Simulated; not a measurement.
# MoSeS monolayer, Janus: heat capacity C_V against temperature, fitted and tested on a withheld row

System: MoSeS monolayer, Janus, 1 Mo, 1 S and 1 Se in the cell. Cell as run: a = 3.203, b = 3.203, c = 30.400 Å, angles 90.0, 90.0, 120.0°, 3 atoms. From the study “Lattice dynamics of MoSeS monolayer, Janus”.

Method: DFT PBEsol, scalar-relativistic, plane waves, PAW. Settings shared by all rows: cutoff 420 eV, 12×12×1 k-mesh, 6×6×1 q-mesh, fixed occupations. Values taken over the cell's volume include its vacuum. The program's warnings: phonon interpolation lacks quadrupole term. Without the field, the optical modes at Γ span 207 to 442 cm⁻¹. In a sheet or slab the interpolated bending branch near Γ is rough, since the rotational sum rule isn't imposed. The starting cell was built on a prototype and not taken from a measurement. These are harmonic frequencies at zero temperature: anharmonic shifts, linewidths and thermal expansion are left out.

Harmonic thermodynamic functions per atom, from the density of states. Interpolated from a 6×6×1 q mesh.

The table, with one value held back:

```csv
temperature (K),heat capacity C_V (J/mol-atom/K)
0,0.00
100,10.63
200,18.91
300,21.88
400,23.13
500,?
600,24.10
700,24.31
800,24.46
900,24.55
1000,24.62
```

Q: What heat capacity C_V should the row at temperature = 500 K hold? Fit a suitable law to the other rows.

**Law.** At high temperature the harmonic heat capacity approaches 3R as C_V = 3R (1 − Θ²/20T² + b/T⁴), a parabola in 1/T², with Θ the second-moment Debye temperature. Only rows above 0.85 × 3R are used. In symbols, C_V = c0 + c1 w + c2 w², w = 10⁴/T², with heat capacity C_V in J/mol-atom/K.

**Fit.** Least squares on 7 rows gives c0 = 24.9217, c1 = -30.3341 and c2 = 26.6268.

```csv
temperature (K),w,computed,fit,computed − fit
300,0.11111,21.88,21.880,0.000
400,0.0625,23.13,23.130,0.000
600,0.027778,24.10,24.100,0.000
700,0.020408,24.31,24.314,-0.004
800,0.015625,24.46,24.454,0.006
900,0.012346,24.55,24.551,-0.001
1000,0.01,24.62,24.621,-0.001
```

The intercept, 24.92, stands against 3R = 24.94 J/(mol K). From the linear term, Θ = √(−20 × 10⁴ c1 / c0) = 493 K.

**Prediction.** At temperature = 500 K, w = 0.04, so the law predicts 23.751 J/mol-atom/K. The computed value is 23.75 J/mol-atom/K, within one unit of its last digit of the prediction. The row lies between fitted rows, so this is an interpolation. The miss is of the size of the rounding of the printed values.

Run time: 7.1 min on 8 threads of Arm Neoverse V1, shared host (DFPT phonons, PBEsol, MoSeS, 3 atoms, k-mesh 12×12×1, cutoff 420 eV, q-mesh 6×6×1).

[Logs are printed without paths, hosts, clocks, repeated set-up lines and the standing remarks that a program may print on its own settings, such as how far it seeks lower states.]

[Hosts, paths, dates, database ids (printed as entryN), source tags and the programs' standing remarks are cut or masked in the printed files.]
